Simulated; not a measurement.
## What other settings do to the phonons of Ca3PbS (model cell, started as antiperovskite)

Aim: a phonon run on Ca3PbS (model cell, started as antiperovskite) at the usual settings, then tests of other inputs against it.

Calculated with an electronic-structure code; DFT LDA, scalar-relativistic, plane waves, PAW; PAW set soft_1.

Most raw output is cut from this account.

The structure was built from a prototype and need not be the compound's stable phase.

## (1) The starting structure

Symmetry: Pm-3m, No. 221, cubic system. The conventional cell has a = 5.191 Å, b = 5.191 Å, c = 5.191 Å, α = 90.00°, β = 90.00°, γ = 90.00°. Pb has 12 Ca at 3.67 Å nearest. S has 6 Ca at 2.60 Å nearest. Nearest to Ca lie 2 S at 2.60 Å. Farther neighbours and most contacts between anions are not listed.

As a file:

```cif
data_structure
_symmetry_space_group_name_H-M 'P 1'
_symmetry_Int_Tables_number 1
_cell_length_a 5.1909
_cell_length_b 5.1909
_cell_length_c 5.1909
_cell_angle_alpha 90.000
_cell_angle_beta 90.000
_cell_angle_gamma 90.000
_cell_volume 139.87
loop_
_atom_site_label
_atom_site_type_symbol
_atom_site_fract_x
_atom_site_fract_y
_atom_site_fract_z
_atom_site_occupancy
Pb1 Pb 0.00000 0.00000 0.00000 1
S2 S 0.50000 0.50000 0.50000 1
Ca3 Ca 0.50000 0.50000 0.00000 1
Ca4 Ca 0.50000 0.00000 0.50000 1
Ca5 Ca 0.00000 0.50000 0.50000 1
```

## (2) Modes at Γ

The cell comes from relaxations at this level that are not shown. The zone centre comes first: it holds the modes that light can see, as far as symmetry allows. No field response is asked, and the gap on the mesh is small against the smearing.

input.yaml

```yaml
crystal:
  lattice:
    - [5.1909141566, 0.0, 0.0]
    - [0.0, 5.1909141566, 0.0]
    - [0.0, 0.0, 5.1909141566]
  atoms:
    - { symbol: Pb, position: [0.0, 0.0, 0.0] }
    - { symbol: S, position: [0.5, 0.5, 0.5] }
    - { symbol: Ca, position: [0.5, 0.5, 0.0] }
    - { symbol: Ca, position: [0.5, 0.0, 0.5] }
    - { symbol: Ca, position: [0.0, 0.5, 0.5] }
kpoints:
  mp_grid: { grid: [8, 8, 8] }
hamiltonian:
  xc: lda
  pseudopotentials: { kind: paw, paw: { folder: soft_1 }, xc_functional: pbe }
scf:
  occupations: { method: methfessel_paxton, width: 0.2 }
output:
  eigenvalues: true
phonons:
  method: dfpt
```

Command:

```bash
dft run input.yaml --threads 8 --pin off --max-ram 16384MiB --backend cpu --events-out ev --progress --plain --runs-dir out
```

Elapsed: 32 s, on 8 threads of Intel Xeon 6975P-C (Granite Rapids), shared host; peak memory 2.1 GiB.

This step gave:

* volume per atom: 27.97 Å³
* gap on the k-mesh: 0.02912 eV
* sum-rule residual before enforcement: 7.50e-5 eV/Å²
* point group: m-3m
* highest optical mode at the zone centre (no LO-TO term): 384.6 cm⁻¹
* lowest optical zone-centre mode: 51.19 cm⁻¹

Patterns of degenerate modes are one choice out of their space. The modes at Γ (shares of kinetic energy by element, %):

```
mode  frequency (cm⁻¹)  symmetry  Pb %  S %  Ca %
   1               0.0  acoustic    58    9    33
   2               0.0  acoustic    58    9    33
   3               0.0  acoustic    58    9    33
   4              51.2       T1u    40    4    56
   5              51.2       T1u    40    4    56
   6              51.2       T1u    40    4    56
   7              77.5       T2u     0    0   100
   8              77.5       T2u     0    0   100
   9              77.5       T2u     0    0   100
  10             136.2       T1u     3   37    60
  11             136.2       T1u     3   37    60
  12             136.2       T1u     3   37    60
  13             384.6       T1u     0   50    50
  14             384.6       T1u     0   50    50
  15             384.6       T1u     0   50    50
```

Displacements in mode 6 (51.2 cm⁻¹), the largest set to 1:
```
Pb1  0.00 -0.17  0.56
S2   0.00  0.13 -0.45
Ca3  0.00  0.29 -0.54
Ca4  0.00  0.16 -1.00
Ca5  0.00  0.29 -1.00
```

Displacements in mode 8 (77.5 cm⁻¹), the largest set to 1:
```
Pb1  0.00  0.00  0.00
S2   0.00  0.00  0.00
Ca3 -0.06 -0.04  0.00
Ca4  0.06  0.00 -1.00
Ca5  0.00  0.04  1.00
```

Before it was imposed, the acoustic sum rule was missed by 7.5e-5 eV/Å². Small misses are needed for a sound result but don't prove that mesh and cutoff are converged. The lowest optical mode is real, 51.2 cm⁻¹.

## (3) Phonons on a q mesh

Stability and thermal properties need the whole zone. Linear response on a 2×2×2 q mesh gives force constants as far as a supercell of that size would.

input.yaml, as its differences from that of step 2:

```diff
@@ -22 +22,8 @@
   method: dfpt
+  qmesh: [2, 2, 2]
+  temperatures: { t_max: 1000, t_step: 50 }
+  qpath:
+    path:
+      - [[0.0, 0.0, 0.0], [0.0, 0.5, 0.0], [0.5, 0.5, 0.0], [0.0, 0.0, 0.0], [0.5, 0.5, 0.5], [0.0, 0.5, 0.0]]
+      - [[0.5, 0.5, 0.5], [0.5, 0.5, 0.0]]
+    npoints: 10
```

Run time: 2.3 min. Hardware: 8 threads; peak memory 1.8 GiB; 16 min of CPU time.

Numbers from this step:

```
sum-rule residual before enforcement                    : 2.41e-5 eV/Å²
lowest frequency on the path                            : -78.14 cm⁻¹
highest frequency on the path or at a solved wavevector : 385.7 cm⁻¹
lowest mode on the q mesh (acoustic modes at Γ apart)   : -78.14 cm⁻¹
```

Frequencies (cm⁻¹) solved at each irreducible wavevector; negative means imaginary. Frequencies by wavevector, by row:

```
q in reciprocal lattice units  star  mode 1  mode 2  mode 3  mode 4  mode 13  mode 14  mode 15
                        0 0 0     1       0       0       0    51.2    384.6    384.6    384.6
                     0 0 -0.5     3    42.3    42.3      52      52      309    385.7    385.7
                  0 -0.5 -0.5     3   -78.1    41.9    48.4    48.4    298.9    324.7    385.7
               -0.5 -0.5 -0.5     1   -75.7   -75.7   -75.7    48.2      301      301    332.3
```

Symmetry leaves 4 wavevectors to solve. The lowest mode among them, the acoustic zeros apart, lies at q = (0, -0.5, -0.5) and is imaginary, 78.1i cm⁻¹, so the energy falls along it.

## (4) Test: three SCF iterations

The change under test: three SCF iterations. The ground state may not be reached. Against the base run the input also has no q mesh.

input.yaml, the sections that differ from step 3:

```yaml
scf:
  occupations: { method: methfessel_paxton, width: 0.2 }
  max_iter: 3
phonons:
  method: dfpt
# crystal, kpoints, hamiltonian, output: as in step 3
```

It took 4 s on 8 threads; peak memory 0.84 GiB.

The fault put into the input: too few SCF iterations.

## (5) Test: a typed displacement of 0.002 Å

The change under test: a typed displacement of 0.002 Å. A short step drowns in force noise and a long one picks up anharmonic terms. Against the base run the input also has finite displacements, to which this key belongs, in place of linear response, in the unit cell.

input.yaml, as its differences from that of step 4:

```diff
@@ -18,3 +18,2 @@
   occupations: { method: methfessel_paxton, width: 0.2 }
-  max_iter: 3
 output:
@@ -22,2 +21,4 @@
 phonons:
-  method: dfpt
+  method: fd
+  supercell: [1, 1, 1]
+  amplitude: 0.002
```

Wall time 11 s (8 threads); peak memory 0.95 GiB.

Numbers from this step:

```
sum-rule residual before enforcement : 2.75e-4 eV/Å²
lowest optical zone-centre mode      : 51.18 cm⁻¹
```

Patterns of degenerate modes are one choice out of their space. The modes at Γ (shares of kinetic energy by element, %):

(Unchanged from step 2.)

With finite displacements and a typed displacement of 0.002 Å in place of linear response, the modes at Γ move by less than 0.1 cm⁻¹.

## (6) What came out

```
highest optical mode at the zone centre (no LO-TO term), base                            : 385 cm⁻¹
lowest optical zone-centre mode, base                                                    : 51.2 cm⁻¹
highest optical mode at the zone centre (no LO-TO term), a typed displacement of 0.002 Å : 385 cm⁻¹
lowest optical zone-centre mode, a typed displacement of 0.002 Å                         : 51.2 cm⁻¹
```

**Reading.** With three SCF iterations the run did not converge: too few SCF iterations. With finite displacements and a typed displacement of 0.002 Å in place of linear response, the modes at Γ move by less than 0.1 cm⁻¹. The base run itself has imaginary modes: it ran to its end, but the structure is not a minimum. With no gap, or one that is small against the smearing, the frequencies hang on the k mesh and the smearing, most of all near Kohn anomalies. Spin-orbit coupling is left out, which can matter for the heavy elements here. The PAW files were made for PBE and serve the other functionals too. A phonon run warned that its eigensolver left some bands unconverged in a pass. The starting cell was built on a prototype and not taken from a measurement, so the phase need not exist. These are harmonic frequencies at zero temperature: anharmonic shifts, linewidths and thermal expansion are left out.

[Logs are printed without paths, hosts, clocks, repeated set-up lines and the standing remarks that a program may print on its own settings, such as how far it seeks lower states.]

[Hosts, paths, dates, database ids (printed as entryN), source tags and the programs' standing remarks are cut or masked in the printed files.]
